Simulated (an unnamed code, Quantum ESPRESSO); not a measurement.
# honeycomb AlAs, 1 layer: biaxial strain by an ASE script, part 2 of 2

Aim: band edges, gap and stiffness of honeycomb AlAs, 1 layer under biaxial strain.

Quantum ESPRESSO 7.5; plane-wave DFT, PBE, GBRV ultrasoft pseudopotentials; geometry by the unnamed code with PAW datasets.

So far: The starting structure; Geometry from the unnamed code.

## (3) The script

Under ESM bc1 levels count from the vacuum, or from the mean of the two vacuum levels where the sheet has a dipole, so band edges at unlike strains can be compared.

Level of this step: plane-wave DFT, PBE, GBRV ultrasoft pseudopotentials (Quantum ESPRESSO 7.5).

Input file run.py:

```python
import json
import numpy as np
from ase import Atoms
from ase.calculators.espresso import Espresso, EspressoProfile

profile = EspressoProfile(command='mpirun -n 2 pw.x -nk 2', pseudo_dir='../pseudo')
pseudopotentials = {'Al': 'al_pbe_v1.uspp.F.UPF', 'As': 'as_pbe_v1.uspp.F.UPF'}
system = {'ecutwfc': 40, 'ecutrho': 200, 'occupations': 'smearing', 'smearing': 'fd', 'degauss': 0.002}


def calculator(name, kpts, **extra):
    data = dict(control=dict(tprnfor=True, verbosity='high', disk_io='none'),
                system=system | extra,
                electrons=dict(conv_thr=1e-09, mixing_beta=0.4, mixing_mode='plain',
                               electron_maxstep=100))
    return Espresso(profile=profile, directory=name, pseudopotentials=pseudopotentials, kpts=kpts, input_data=data)


def centre(atoms):
    z = atoms.positions[:, 2]
    atoms.positions[:, 2] -= (z.max() + z.min()) / 2  # ESM wants the slab about z = 0
    return atoms

sheet = Atoms(
    ['As', 'Al'],
    scaled_positions=[
        [0.6666666667, 0.3333333333, 0.4856398883],
        [0.3333333333, 0.6666666667, 0.5143601117]],
    cell=[
        [4.057143376669, 0.000000000000, 0.000000000000],
        [-2.028571688334, 3.513589230991, 0.000000000000],
        [0.000000000000, 0.000000000000, 15.500000000000]],
    pbc=True)

rows = []
for strain in [-0.03, -0.015, 0.0, 0.015, 0.03]:
    atoms = sheet.copy()
    atoms.set_cell(sheet.cell.array * [[1 + strain], [1 + strain], [1]], scale_atoms=True)
    atoms = centre(atoms)
    atoms.calc = calculator(f's{strain:+.3f}', (12, 12, 1), assume_isolated='esm', esm_bc='bc1', nbnd=8)
    energy = atoms.get_potential_energy()
    levels = np.array([atoms.calc.get_eigenvalues(kpt=i) for i in range(len(atoms.calc.get_ibz_k_points()))])
    top, bottom = levels[:, 3].max(), levels[:, 4].min()
    direct = (levels[:, 4] - levels[:, 3]).min()
    rows.append([strain, energy, top, bottom, direct])
    print(f'strain {strain:+.3f}: E = {energy:.5f} eV, valence top {top:.3f}, conduction bottom {bottom:.3f}, '
          f'gap {bottom - top:.3f}, least direct gap {direct:.3f} eV')

x, energy, top, bottom, direct = np.array(rows).T
area = np.linalg.norm(np.cross(*sheet.cell[:2]))
stiffness = np.polyfit(x, energy, 2)[0] / area * 16.0218  # C11 + C12, heights clamped
print(f'valence and conduction edges move by {np.polyfit(x, top, 1)[0]:.2f} and {np.polyfit(x, bottom, 1)[0]:.2f} eV per unit biaxial strain')
print(f'C11 + C12 with clamped heights: {stiffness:.1f} N/m')
json.dump(dict(rows=rows, stiffness=stiffness), open('result.json', 'w'))
```

Started as:

```console
$ OMP_NUM_THREADS=1 python run.py
```

The program printed:

```text
strain -0.030: E = -639.07711 eV, valence top -5.187, conduction bottom -3.039, gap 2.148, least direct gap 2.244 eV
strain -0.015: E = -639.13679 eV, valence top -5.189, conduction bottom -3.219, gap 1.970, least direct gap 2.190 eV
strain +0.000: E = -639.15717 eV, valence top -5.189, conduction bottom -3.500, gap 1.689, least direct gap 2.137 eV
strain +0.015: E = -639.14350 eV, valence top -5.187, conduction bottom -3.781, gap 1.405, least direct gap 2.036 eV
strain +0.030: E = -639.10048 eV, valence top -5.182, conduction bottom -4.055, gap 1.127, least direct gap 1.804 eV
valence and conduction edges move by 0.08 and -17.30 eV per unit biaxial strain
C11 + C12 with clamped heights: 85.4 N/m
```

The input that ASE wrote for the first run, and its log:

```
&CONTROL
   verbosity        = 'high'
   tprnfor          = .true.
   disk_io          = 'none'
   pseudo_dir       = '../pseudo'
/
&SYSTEM
   nbnd             = 8
   ecutwfc          = 40
   ecutrho          = 200
   occupations      = 'smearing'
   degauss          = 0.002
   smearing         = 'fd'
   assume_isolated  = 'esm'
   esm_bc           = 'bc1'
   ntyp             = 2
   nat              = 2
   ibrav            = 0
/
&ELECTRONS
   electron_maxstep = 100
   conv_thr         = 1e-09
   mixing_mode      = 'plain'
   mixing_beta      = 0.4
/
&IONS
/
&CELL
/
&FCP
/
&RISM
/
ATOMIC_SPECIES
As 74.921595 as_pbe_v1.uspp.F.UPF
Al 26.9815385 al_pbe_v1.uspp.F.UPF

K_POINTS automatic
12 12 1  0 0 0

CELL_PARAMETERS angstrom
3.93542907536893 0.00000000000000 0.00000000000000
-1.96771453768398 3.40818155406127 0.00000000000000
0.00000000000000 0.00000000000000 15.50000000000000

ATOMIC_POSITIONS angstrom
As 1.9677145379 1.1360605179 -0.2225817314  
Al -0.0000000002 2.2721210362 0.2225817313
```

```text
Program PWSCF v.7.5 starts
[citation notice left out]

     Parallel version (MPI & OpenMP), running on       2 processor cores
     Number of MPI processes:                 2
     Threads/MPI process:                     1

     MPI processes distributed on     1 nodes
[... 1 line left out ...]

Warning: card &CELL ignored
Warning: card &FCP ignored
Warning: card &RISM ignored

     Current dimensions of program PWSCF are:
     Max number of different atomic species (ntypx) = 10
     Max number of k-points (npk) =  40000
     Max angular momentum in pseudopotentials (lmaxx) =  4
     Message from routine setup:
     using ibrav=0 with symmetry is DISCOURAGED, use correct ibrav instead

     K-points division:     npool     =       2
     Subspace diagonalization in iterative solution of the eigenvalue problem:
     a serial algorithm will be used

     G-vector sticks info
     --------------------
     sticks:   dense  smooth     PW     G-vecs:    dense   smooth      PW
     Sum         757     595    187                66959    47739    7727

     Using Slab Decomposition

     bravais-lattice index     =            0
     lattice parameter (alat)  =       7.4369  a.u.
     unit-cell volume          =    1402.9530 (a.u.)^3
     number of atoms/cell      =            2
     number of atomic types    =            2
     number of electrons       =         8.00
     number of Kohn-Sham states=            8
     kinetic-energy cutoff     =      40.0000  Ry
     charge density cutoff     =     200.0000  Ry
     scf convergence threshold =      1.0E-09
     mixing beta               =       0.4000
     number of iterations used =            8  plain     mixing
     Exchange-correlation= SLA  PW   PBE  PBE
                           (   1   4   3   4   0   0   0)

     Effective Screening Medium Method
     =================================
     Boundary Conditions: Vacuum-Slab-Vacuum
     total charge in unit cell        =   0.0000
     grid points for fit at edges     =        4

[... 10 lines left out ...]
     PseudoPot. # 1 for As read from file:
     ../pseudo/as_pbe_v1.uspp.F.UPF
     Pseudo is Ultrasoft + core correction, Zval =  5.0
     Generated by new atomic code, or converted to UPF format
     Using radial grid of  875 points,  6 beta functions with:
                l(1) =   0
                l(2) =   0
                l(3) =   1
                l(4) =   1
                l(5) =   2
                l(6) =   2
     Q(r) pseudized with  8 coefficients,  rinner =    1.300   1.300   1.300
                                                       1.300   1.300

     PseudoPot. # 2 for Al read from file:
     ../pseudo/al_pbe_v1.uspp.F.UPF
     Pseudo is Ultrasoft + core correction, Zval =  3.0
     Generated by new atomic code, or converted to UPF format
     Using radial grid of  893 points,  3 beta functions with:
                l(1) =   0
                l(2) =   1
[... 351 lines left out ...]
[... 1 line left out ...]
------------------
[... 1 line left out ...]

     negative rho (up, down):  2.217E-04 0.000E+00

[... 1 line left out ...]

     total energy              =     -46.97130498 Ry
     estimated scf accuracy    <          4.1E-09 Ry

     iteration # 13     ecut=    40.00 Ry     beta= 0.40
[... 1 line left out ...]

[... 1 line left out ...]
------------------
[... 1 line left out ...]

     negative rho (up, down):  2.219E-04 0.000E+00

[... 1 line left out ...]

     End of self-consistent calculation

          k = 0.0000 0.0000 0.0000 (  6017 PWs)   bands (ev):

   -16.3237  -7.3950  -5.6371  -5.6371  -2.9547  -1.3330  -0.1947  -0.1947

     occupation numbers
     1.0000   1.0000   1.0000   1.0000   0.0000   0.0000   0.0000   0.0000

[... 72 lines left out ...]

     the Fermi energy is    -4.2284 ev

!    total energy              =     -46.97130499 Ry
     estimated scf accuracy    <          3.9E-10 Ry
     smearing contrib. (-TS)   =      -0.00000000 Ry
     internal energy E=F+TS    =     -46.97130499 Ry

     The total energy is F=E-TS. E is the sum of the following terms:
     one-electron contribution =      28.35289947 Ry
     hartree contribution      =     -13.40686903 Ry
     xc contribution           =     -35.84752607 Ry
     ewald contribution        =     -26.06980936 Ry

     convergence has been achieved in  13 iterations

     negative rho (up, down):  2.219E-04 0.000E+00

     Forces acting on atoms (cartesian axes, Ry/au):

     atom    1 type  1   force =     0.00000000   -0.00000000   -0.00943632
     atom    2 type  2   force =     0.00000000    0.00000000    0.00942349
     The non-local contrib.  to forces
     atom    1 type  1   force =     0.00000000   -0.00000000   -0.16583642
     atom    2 type  2   force =     0.00000000    0.00000000    0.06923130
     The ionic contribution  to forces
     atom    1 type  1   force =    -0.00000000    0.00000000   -1.36492834
     atom    2 type  2   force =     0.00000000   -0.00000000    1.36492834
     The local contribution  to forces
     atom    1 type  1   force =    -0.00000000    0.00000000    1.53934206
     atom    2 type  2   force =    -0.00000000    0.00000000   -1.41768200
     The core correction contribution to forces
     atom    1 type  1   force =     0.00000000   -0.00000000   -0.01797032
     atom    2 type  2   force =    -0.00000000    0.00000000   -0.00703357
     The Hubbard contrib.    to forces
     atom    1 type  1   force =     0.00000000    0.00000000    0.00000000
     atom    2 type  2   force =     0.00000000    0.00000000    0.00000000
     The SCF correction term to forces
     atom    1 type  1   force =     0.00000000   -0.00000000   -0.00004331
     atom    2 type  2   force =    -0.00000000   -0.00000000   -0.00002058

     Total force =     0.013336     Total SCF correction =     0.000048
     Message from routine punch:
     Nothing written, as per user request (disk_io='none')

[... 1 line left out ...]

[... 1 line left out ...]

[... 1 line left out ...]

[... 3 lines left out ...]

[... 1 line left out ...]

[... 2 lines left out ...]

[... 1 line left out ...]

[... 1 line left out ...]

=------------------------------------------------------------------------------=
   JOB DONE.
=------------------------------------------------------------------------------=
```

This step gave:

| Item | Value |
| --- | --- |
| biaxial stiffness | 85.44 N/m |

Table of band edge from the vacuum level by biaxial strain:

```csv
biaxial strain (%),valence top (eV),conduction bottom (eV)
-3.00,-5.19,-3.04
-1.50,-5.19,-3.22
0.00,-5.19,-3.50
1.50,-5.19,-3.78
3.00,-5.18,-4.06
```

The gap by biaxial strain:

```csv
biaxial strain (%),on the mesh (eV),least direct (eV)
-3.00,2.15,2.24
-1.50,1.97,2.19
0.00,1.69,2.14
1.50,1.41,2.04
3.00,1.13,1.80
```

The energy over the lowest by biaxial strain:

| biaxial strain (%) | energy over the lowest (meV) |
| --- | --- |
| -3.00 | 80.1 |
| -1.50 | 20.4 |
| 0.00 | 0 |
| 1.50 | 13.7 |
| 3.00 | 56.7 |

## (4) Running the series: vdW-DF-cx, GBRV ultrasoft

Level of this step: plane-wave DFT, vdW-DF-cx, GBRV ultrasoft pseudopotentials made under PBE (Quantum ESPRESSO 7.5). input_dft overrides the functional of the files.

run.py, as its differences from the input of step 3:

```diff
@@ -7,3 +7,3 @@
 pseudopotentials = {'Al': 'al_pbe_v1.uspp.F.UPF', 'As': 'as_pbe_v1.uspp.F.UPF'}
-system = {'ecutwfc': 40, 'ecutrho': 200, 'occupations': 'smearing', 'smearing': 'fd', 'degauss': 0.002}
+system = {'ecutwfc': 40, 'ecutrho': 200, 'input_dft': 'vdw-df-cx', 'occupations': 'smearing', 'smearing': 'fd', 'degauss': 0.002}
```

Started as:

```console
$ OMP_NUM_THREADS=1 python run.py
```

The program printed:

```text
strain -0.030: E = -635.01254 eV, valence top -5.272, conduction bottom -3.118, gap 2.154, least direct gap 2.248 eV
strain -0.015: E = -635.05922 eV, valence top -5.271, conduction bottom -3.328, gap 1.942, least direct gap 2.193 eV
strain +0.000: E = -635.06727 eV, valence top -5.267, conduction bottom -3.594, gap 1.673, least direct gap 2.140 eV
strain +0.015: E = -635.04195 eV, valence top -5.262, conduction bottom -3.866, gap 1.396, least direct gap 2.021 eV
strain +0.030: E = -634.98795 eV, valence top -5.255, conduction bottom -4.133, gap 1.123, least direct gap 1.793 eV
valence and conduction edges move by 0.27 and -17.12 eV per unit biaxial strain
C11 + C12 with clamped heights: 83.8 N/m
```

Numbers from this step:

* biaxial stiffness: 83.76 N/m

Table of band edge from the vacuum level by biaxial strain:

| biaxial strain (%) | valence top (eV) | conduction bottom (eV) |
| --- | --- | --- |
| -3.00 | -5.27 | -3.12 |
| -1.50 | -5.27 | -3.33 |
| 0.00 | -5.27 | -3.59 |
| 1.50 | -5.26 | -3.87 |
| 3.00 | -5.26 | -4.13 |

Gap against biaxial strain:

```csv
biaxial strain (%),on the mesh (eV),least direct (eV)
-3.00,2.15,2.25
-1.50,1.94,2.19
0.00,1.67,2.14
1.50,1.40,2.02
3.00,1.12,1.79
```

The energy over the lowest by biaxial strain:

```
biaxial strain (%)  energy over the lowest (meV)
             -3.00                          54.7
             -1.50                          8.06
              0.00                             0
              1.50                          25.3
              3.00                          79.3
```

## (5) Worked from the printed numbers

Under equal strain ε in the plane, E = A (C11 + C12) ε². From the points at ±1.5 %: d²E/dε² = (20.38 + 13.68 − 2 × 0.00) meV / 0.015² = 151 eV, and 151/(2 × 14.255 Å²) × 16.02 = 85 N/m.

## (6) Results

```yaml
c11_c12_heights_clamped_pbe_gbrv_ultrasoft: 85 N/m
gap_on_the_mesh_at_zero_strain_pbe_gbrv_ultrasoft: 1.69 eV
valence_top_below_the_mean_of_the_two_vacuum_levels_at_zero_strain_pbe_gbrv_ultrasoft: 5.19 eV
shift_of_the_valence_top_per_unit_biaxial_strain_pbe_gbrv_ultrasoft: 0.1 eV
c11_c12_heights_clamped_vdw_df_cx_gbrv_ultrasoft_made_under_pbe: 84 N/m
gap_on_the_mesh_at_zero_strain_vdw_df_cx_gbrv_ultrasoft_made_under_pbe: 1.67 eV
valence_top_below_the_mean_of_the_two_vacuum_levels_at_zero_strain_vdw_df_cx_gbrv_ultrasoft_made_under_pbe: 5.27 eV
shift_of_the_valence_top_per_unit_biaxial_strain_vdw_df_cx_gbrv_ultrasoft_made_under_pbe: 0.3 eV
```

In words: The sheet's biaxial stiffness comes to 85 N/m and its gap at zero strain to 1.69 eV (PBE, GBRV ultrasoft). From −3 % to +3 % the gap on the mesh goes from 2.15 to 1.13 eV; it is indirect at every strain. The conduction bottom bends along the series, so the script's straight-line slope describes it poorly. Heights are clamped under strain, which makes a sheet with several atomic planes too stiff. Semilocal gaps are too small. The sheet carries a dipole, so the two faces have unlike vacuum levels and the zero lies between them. Spin-orbit coupling is left out; depending on the atoms that carry the levels of interest, it can split and shift them by tens to hundreds of meV.

[Logs are printed without paths, hosts, clocks, repeated set-up lines and the standing remarks that a program may print on its own settings, such as how far it seeks lower states.]

[Hosts, paths, dates, database ids (printed as entryN), source tags and the programs' standing remarks are cut or masked in the printed files.]

[Maps of the electrostatic potential energy from the unnamed code leave out the sawtooth potential of an applied field or a dipole correction, so their vacuum need not be flat; planar profiles and work functions include it.]
